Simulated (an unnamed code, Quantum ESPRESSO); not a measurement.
# 1T-SbSeI, 1 layer: biaxial strain by an ASE script, part 2 of 2

Aim: band edges, gap and stiffness of 1T-SbSeI, 1 layer under biaxial strain.

Quantum ESPRESSO 7.5; plane-wave DFT, PBE, GBRV ultrasoft pseudopotentials; geometry by the unnamed code with PAW datasets.

So far: The structure; Relaxation with the unnamed code.

### 3. The script

Under ESM bc1 levels count from the vacuum, or from the mean of the two vacuum levels where the sheet has a dipole, so band edges at unlike strains can be compared.

Level of this step: plane-wave DFT, PBE, GBRV ultrasoft pseudopotentials (Quantum ESPRESSO 7.5).

The input, run.py:

```python
import json
import numpy as np
from ase import Atoms
from ase.calculators.espresso import Espresso, EspressoProfile

profile = EspressoProfile(command='mpirun -n 4 pw.x -nk 4', pseudo_dir='../pseudo')
pseudopotentials = {'I': 'i_pbe_v1.uspp.F.UPF', 'Sb': 'sb_pbe_v1.4.uspp.F.UPF', 'Se': 'se_pbe_v1.uspp.F.UPF'}
system = {'ecutwfc': 40, 'ecutrho': 200, 'occupations': 'smearing', 'smearing': 'fd', 'degauss': 0.002}


def calculator(name, kpts, **extra):
    data = dict(control=dict(tprnfor=True, verbosity='high', disk_io='none'),
                system=system | extra,
                electrons=dict(conv_thr=1e-09, mixing_beta=0.4, mixing_mode='plain',
                               electron_maxstep=100))
    return Espresso(profile=profile, directory=name, pseudopotentials=pseudopotentials, kpts=kpts, input_data=data)


def centre(atoms):
    z = atoms.positions[:, 2]
    atoms.positions[:, 2] -= (z.max() + z.min()) / 2  # ESM wants the slab about z = 0
    return atoms

sheet = Atoms(
    ['I', 'Sb', 'Se'],
    scaled_positions=[
        [0.6666666667, 0.3333333333, 0.3988499749],
        [0.0000000000, 0.0000000000, 0.5160074828],
        [0.3333333333, 0.6666666667, 0.5976429470]],
    cell=[
        [4.170845200216, 0.000000000000, 0.000000000000],
        [-2.085422600108, 3.612057898639, 0.000000000000],
        [0.000000000000, 0.000000000000, 17.999515353000]],
    pbc=True)

rows = []
for strain in [-0.03, -0.015, 0.0, 0.015, 0.03]:
    atoms = sheet.copy()
    atoms.set_cell(sheet.cell.array * [[1 + strain], [1 + strain], [1]], scale_atoms=True)
    atoms = centre(atoms)
    atoms.calc = calculator(f's{strain:+.3f}', (12, 12, 1), assume_isolated='esm', esm_bc='bc1', nbnd=18)
    energy = atoms.get_potential_energy()
    levels = np.array([atoms.calc.get_eigenvalues(kpt=i) for i in range(len(atoms.calc.get_ibz_k_points()))])
    top, bottom = levels[:, 13].max(), levels[:, 14].min()
    direct = (levels[:, 14] - levels[:, 13]).min()
    rows.append([strain, energy, top, bottom, direct])
    print(f'strain {strain:+.3f}: E = {energy:.5f} eV, valence top {top:.3f}, conduction bottom {bottom:.3f}, '
          f'gap {bottom - top:.3f}, least direct gap {direct:.3f} eV')

x, energy, top, bottom, direct = np.array(rows).T
area = np.linalg.norm(np.cross(*sheet.cell[:2]))
stiffness = np.polyfit(x, energy, 2)[0] / area * 16.0218  # C11 + C12, heights clamped
print(f'valence and conduction edges move by {np.polyfit(x, top, 1)[0]:.2f} and {np.polyfit(x, bottom, 1)[0]:.2f} eV per unit biaxial strain')
print(f'C11 + C12 with clamped heights: {stiffness:.1f} N/m')
json.dump(dict(rows=rows, stiffness=stiffness), open('result.json', 'w'))
```

Started as:

```sh
> OMP_NUM_THREADS=1 python run.py
```

What it wrote:

```text
strain -0.030: E = -4003.70620 eV, valence top -5.452, conduction bottom -4.100, gap 1.351, least direct gap 1.685 eV
strain -0.015: E = -4003.75203 eV, valence top -5.591, conduction bottom -4.262, gap 1.329, least direct gap 1.674 eV
strain +0.000: E = -4003.76634 eV, valence top -5.718, conduction bottom -4.414, gap 1.304, least direct gap 1.657 eV
strain +0.015: E = -4003.75261 eV, valence top -5.833, conduction bottom -4.558, gap 1.275, least direct gap 1.636 eV
strain +0.030: E = -4003.71392 eV, valence top -5.935, conduction bottom -4.692, gap 1.243, least direct gap 1.610 eV
valence and conduction edges move by -8.06 and -9.86 eV per unit biaxial strain
C11 + C12 with clamped heights: 66.5 N/m
```

The input that ASE wrote for the first run, and its log:

```
&CONTROL
   verbosity        = 'high'
   tprnfor          = .true.
   disk_io          = 'none'
   pseudo_dir       = '../pseudo'
/
&SYSTEM
   nbnd             = 18
   ecutwfc          = 40
   ecutrho          = 200
   occupations      = 'smearing'
   degauss          = 0.002
   smearing         = 'fd'
   assume_isolated  = 'esm'
   esm_bc           = 'bc1'
   ntyp             = 3
   nat              = 3
   ibrav            = 0
/
&ELECTRONS
   electron_maxstep = 100
   conv_thr         = 1e-09
   mixing_mode      = 'plain'
   mixing_beta      = 0.4
/
&IONS
/
&CELL
/
&FCP
/
&RISM
/
ATOMIC_SPECIES
I 126.90447 i_pbe_v1.uspp.F.UPF
Sb 121.76 sb_pbe_v1.4.uspp.F.UPF
Se 78.971 se_pbe_v1.uspp.F.UPF

K_POINTS automatic
12 12 1  0 0 0

CELL_PARAMETERS angstrom
4.04571984420952 0.00000000000000 0.00000000000000
-2.02285992210476 3.50369616167983 0.00000000000000
0.00000000000000 0.00000000000000 17.99951535300000

ATOMIC_POSITIONS angstrom
I 2.0228599223 1.1678987204 -1.7890885767  
Sb 0.0000000000 0.0000000000 0.3196897855  
Se -0.0000000002 2.3357974412 1.7890885767
```

```text
Program PWSCF v.7.5 starts
[citation notice left out]

     Parallel version (MPI & OpenMP), running on       4 processor cores
     Number of MPI processes:                 4
     Threads/MPI process:                     1

     MPI processes distributed on     1 nodes
[... 1 line left out ...]

Warning: card &CELL ignored
Warning: card &FCP ignored
Warning: card &RISM ignored

     Current dimensions of program PWSCF are:
     Max number of different atomic species (ntypx) = 10
     Max number of k-points (npk) =  40000
     Max angular momentum in pseudopotentials (lmaxx) =  4
     Message from routine setup:
     using ibrav=0 with symmetry is DISCOURAGED, use correct ibrav instead

     K-points division:     npool     =       4
     Subspace diagonalization in iterative solution of the eigenvalue problem:
     a serial algorithm will be used

     G-vector sticks info
     --------------------
     sticks:   dense  smooth     PW     G-vecs:    dense   smooth      PW
     Sum         805     649    199                82233    58973    9453

     Using Slab Decomposition

     bravais-lattice index     =            0
     lattice parameter (alat)  =       7.6453  a.u.
     unit-cell volume          =    1721.7879 (a.u.)^3
     number of atoms/cell      =            3
     number of atomic types    =            3
     number of electrons       =        28.00
     number of Kohn-Sham states=           18
     kinetic-energy cutoff     =      40.0000  Ry
     charge density cutoff     =     200.0000  Ry
     scf convergence threshold =      1.0E-09
     mixing beta               =       0.4000
     number of iterations used =            8  plain     mixing
     Exchange-correlation= SLA  PW   PBE  PBE
                           (   1   4   3   4   0   0   0)

     Effective Screening Medium Method
     =================================
     Boundary Conditions: Vacuum-Slab-Vacuum
     total charge in unit cell        =   0.0000
     grid points for fit at edges     =        4

[... 10 lines left out ...]
     PseudoPot. # 1 for I  read from file:
     ../pseudo/i_pbe_v1.uspp.F.UPF
     Pseudo is Ultrasoft + core correction, Zval =  7.0
     Generated by new atomic code, or converted to UPF format
     Using radial grid of  893 points,  6 beta functions with:
                l(1) =   0
                l(2) =   0
                l(3) =   1
                l(4) =   1
                l(5) =   2
                l(6) =   2
     Q(r) pseudized with  8 coefficients,  rinner =    1.500   1.500   1.500
                                                       1.500   1.500

     PseudoPot. # 2 for Sb read from file:
     ../pseudo/sb_pbe_v1.4.uspp.F.UPF
     Pseudo is Ultrasoft + core correction, Zval = 15.0
     Generated by new atomic code, or converted to UPF format
     Using radial grid of  891 points,  6 beta functions with:
                l(1) =   0
                l(2) =   0
[... 445 lines left out ...]

          k = 0.0000 0.0000 0.0000 (  7347 PWs)   bands (ev):

   -34.6626 -34.6626 -34.6586 -34.6537 -34.6537 -19.2375 -17.9812 -13.2223
    -7.8224  -7.2086  -7.2086  -6.2451  -6.2451  -6.0783  -4.1004  -3.3507
    -3.3507  -0.7644

     occupation numbers
     1.0000   1.0000   1.0000   1.0000   1.0000   1.0000   1.0000   1.0000
     1.0000   1.0000   1.0000   1.0000   1.0000   1.0000   0.0000   0.0000
     0.0000   0.0000

[... 144 lines left out ...]

     the Fermi energy is    -4.7899 ev

!    total energy              =    -294.26700373 Ry
     estimated scf accuracy    <          3.3E-10 Ry
     smearing contrib. (-TS)   =      -0.00000000 Ry
     internal energy E=F+TS    =    -294.26700373 Ry

     The total energy is F=E-TS. E is the sum of the following terms:
     one-electron contribution =     480.08657363 Ry
     hartree contribution      =    -238.71383375 Ry
     xc contribution           =    -122.13162438 Ry
     ewald contribution        =    -413.50811923 Ry

     convergence has been achieved in  17 iterations

     negative rho (up, down):  2.571E-04 0.000E+00

     Forces acting on atoms (cartesian axes, Ry/au):

     atom    1 type  1   force =     0.00000000    0.00000000   -0.01031273
     atom    2 type  2   force =     0.00000000    0.00000000   -0.00752075
     atom    3 type  3   force =     0.00000000    0.00000000    0.01785932
     The non-local contrib.  to forces
     atom    1 type  1   force =     0.00000000    0.00000000    0.12361901
     atom    2 type  2   force =     0.00000000    0.00000000    0.32385987
     atom    3 type  3   force =     0.00000000    0.00000000   -0.26998356
     The ionic contribution  to forces
     atom    1 type  1   force =    -0.00000000    0.00000000  -34.83877656
     atom    2 type  2   force =    -0.00000000    0.00000000    5.94824388
     atom    3 type  3   force =     0.00000000   -0.00000000   28.89053268
     The local contribution  to forces
     atom    1 type  1   force =    -0.00000000    0.00000000   34.72366049
     atom    2 type  2   force =     0.00000000    0.00000000   -6.27864407
     atom    3 type  3   force =     0.00000000   -0.00000000  -28.63272714
     The core correction contribution to forces
     atom    1 type  1   force =     0.00000000   -0.00000000   -0.01882594
     atom    2 type  2   force =    -0.00000000    0.00000000   -0.00094950
     atom    3 type  3   force =    -0.00000000    0.00000000    0.03006930
     The Hubbard contrib.    to forces
     atom    1 type  1   force =     0.00000000    0.00000000    0.00000000
     atom    2 type  2   force =     0.00000000    0.00000000    0.00000000
     atom    3 type  3   force =     0.00000000    0.00000000    0.00000000
     The SCF correction term to forces
     atom    1 type  1   force =     0.00000000    0.00000000    0.00001027
     atom    2 type  2   force =    -0.00000000   -0.00000000   -0.00003093
     atom    3 type  3   force =     0.00000000   -0.00000000   -0.00003196

     Total force =     0.021952     Total SCF correction =     0.000046
     Message from routine punch:
     Nothing written, as per user request (disk_io='none')

[... 1 line left out ...]

[... 1 line left out ...]

[... 1 line left out ...]

[... 3 lines left out ...]

[... 1 line left out ...]

[... 2 lines left out ...]

[... 1 line left out ...]

[... 1 line left out ...]

=------------------------------------------------------------------------------=
   JOB DONE.
=------------------------------------------------------------------------------=
```

This step gave:

- biaxial stiffness: 66.53 N/m

Band edge from the vacuum level against biaxial strain:

| biaxial strain (%) | valence top (eV) | conduction bottom (eV) |
| --- | --- | --- |
| -3.00 | -5.45 | -4.10 |
| -1.50 | -5.59 | -4.26 |
| 0.00 | -5.72 | -4.41 |
| 1.50 | -5.83 | -4.56 |
| 3.00 | -5.93 | -4.69 |

The gap by biaxial strain:

| biaxial strain (%) | on the mesh (eV) | least direct (eV) |
| --- | --- | --- |
| -3.00 | 1.35 | 1.69 |
| -1.50 | 1.33 | 1.67 |
| 0.00 | 1.30 | 1.66 |
| 1.50 | 1.28 | 1.64 |
| 3.00 | 1.24 | 1.61 |

Table of energy over the lowest by biaxial strain:

| biaxial strain (%) | energy over the lowest (meV) |
| --- | --- |
| -3.00 | 60.1 |
| -1.50 | 14.3 |
| 0.00 | 0 |
| 1.50 | 13.7 |
| 3.00 | 52.4 |

### 4. The script: vdW-DF-cx, GBRV ultrasoft

Level of this step: plane-wave DFT, vdW-DF-cx, GBRV ultrasoft pseudopotentials made under PBE (Quantum ESPRESSO 7.5). input_dft overrides the functional of the files.

run.py, as its differences from the input of step 3:

```diff
@@ -7,3 +7,3 @@
 pseudopotentials = {'I': 'i_pbe_v1.uspp.F.UPF', 'Sb': 'sb_pbe_v1.4.uspp.F.UPF', 'Se': 'se_pbe_v1.uspp.F.UPF'}
-system = {'ecutwfc': 40, 'ecutrho': 200, 'occupations': 'smearing', 'smearing': 'fd', 'degauss': 0.002}
+system = {'ecutwfc': 40, 'ecutrho': 200, 'input_dft': 'vdw-df-cx', 'occupations': 'smearing', 'smearing': 'fd', 'degauss': 0.002}
```

Started as:

```sh
> OMP_NUM_THREADS=1 python run.py
```

What it wrote:

```text
strain -0.030: E = -3993.20464 eV, valence top -5.585, conduction bottom -4.238, gap 1.347, least direct gap 1.674 eV
strain -0.015: E = -3993.21728 eV, valence top -5.720, conduction bottom -4.396, gap 1.324, least direct gap 1.662 eV
strain +0.000: E = -3993.19991 eV, valence top -5.842, conduction bottom -4.544, gap 1.298, least direct gap 1.645 eV
strain +0.015: E = -3993.15636 eV, valence top -5.953, conduction bottom -4.684, gap 1.269, least direct gap 1.623 eV
strain +0.030: E = -3993.08881 eV, valence top -6.051, conduction bottom -4.815, gap 1.236, least direct gap 1.597 eV
valence and conduction edges move by -7.76 and -9.61 eV per unit biaxial strain
C11 + C12 with clamped heights: 63.0 N/m
```

This step gave:

```
biaxial stiffness : 62.99 N/m
```

The band edge from the vacuum level by biaxial strain:

| biaxial strain (%) | valence top (eV) | conduction bottom (eV) |
| --- | --- | --- |
| -3.00 | -5.59 | -4.24 |
| -1.50 | -5.72 | -4.40 |
| 0.00 | -5.84 | -4.54 |
| 1.50 | -5.95 | -4.68 |
| 3.00 | -6.05 | -4.81 |

Gap against biaxial strain:

| biaxial strain (%) | on the mesh (eV) | least direct (eV) |
| --- | --- | --- |
| -3.00 | 1.35 | 1.67 |
| -1.50 | 1.32 | 1.66 |
| 0.00 | 1.30 | 1.65 |
| 1.50 | 1.27 | 1.62 |
| 3.00 | 1.24 | 1.60 |

Table of energy over the lowest by biaxial strain:

| biaxial strain (%) | energy over the lowest (meV) |
| --- | --- |
| -3.00 | 12.6 |
| -1.50 | 0 |
| 0.00 | 17.4 |
| 1.50 | 60.9 |
| 3.00 | 128 |

### 5. A check by hand

Under equal strain ε in the plane, E = A (C11 + C12) ε². From the points at ±1.5 %: d²E/dε² = (14.31 + 13.73 − 2 × 0.00) meV / 0.015² = 125 eV, and 125/(2 × 15.065 Å²) × 16.02 = 66 N/m.

### 6. Summary of results

| Property | Result |
| --- | --- |
| C11 + C12, heights clamped, PBE, GBRV ultrasoft | 67 N/m |
| gap on the mesh at zero strain, PBE, GBRV ultrasoft | 1.30 eV |
| valence top below the vacuum at zero strain, PBE, GBRV ultrasoft | 5.72 eV |
| shift of the valence top per unit biaxial strain, PBE, GBRV ultrasoft | -8.1 eV |
| shift of the conduction bottom per unit biaxial strain, PBE, GBRV ultrasoft | -9.9 eV |
| C11 + C12, heights clamped, vdW-DF-cx, GBRV ultrasoft (made under PBE) | 63 N/m |
| gap on the mesh at zero strain, vdW-DF-cx, GBRV ultrasoft (made under PBE) | 1.30 eV |
| valence top below the vacuum at zero strain, vdW-DF-cx, GBRV ultrasoft (made under PBE) | 5.84 eV |
| shift of the valence top per unit biaxial strain, vdW-DF-cx, GBRV ultrasoft (made under PBE) | -7.8 eV |
| shift of the conduction bottom per unit biaxial strain, vdW-DF-cx, GBRV ultrasoft (made under PBE) | -9.6 eV |

In words: The sheet's biaxial stiffness comes to 67 N/m and its gap at zero strain to 1.30 eV (PBE, GBRV ultrasoft). From −3 % to +3 % the gap on the mesh goes from 1.35 to 1.24 eV; it is indirect at every strain. Heights are clamped under strain, which makes a sheet with several atomic planes too stiff. Zero strain is the PBE cell; under vdW-DF-cx the energy is lowest near -1.6 %, so its stiffness is taken away from its own minimum. Semilocal gaps are too small. Spin-orbit coupling is left out; depending on the atoms that carry the levels of interest, it can split and shift them by tens to hundreds of meV.

[Logs are printed without paths, hosts, clocks, repeated set-up lines and the standing remarks that a program may print on its own settings, such as how far it seeks lower states.]

[Hosts, paths, dates, database ids (printed as entryN), source tags and the programs' standing remarks are cut or masked in the printed files.]

[Maps of the electrostatic potential energy from the unnamed code leave out the sawtooth potential of an applied field or a dipole correction, so their vacuum need not be flat; planar profiles and work functions include it.]
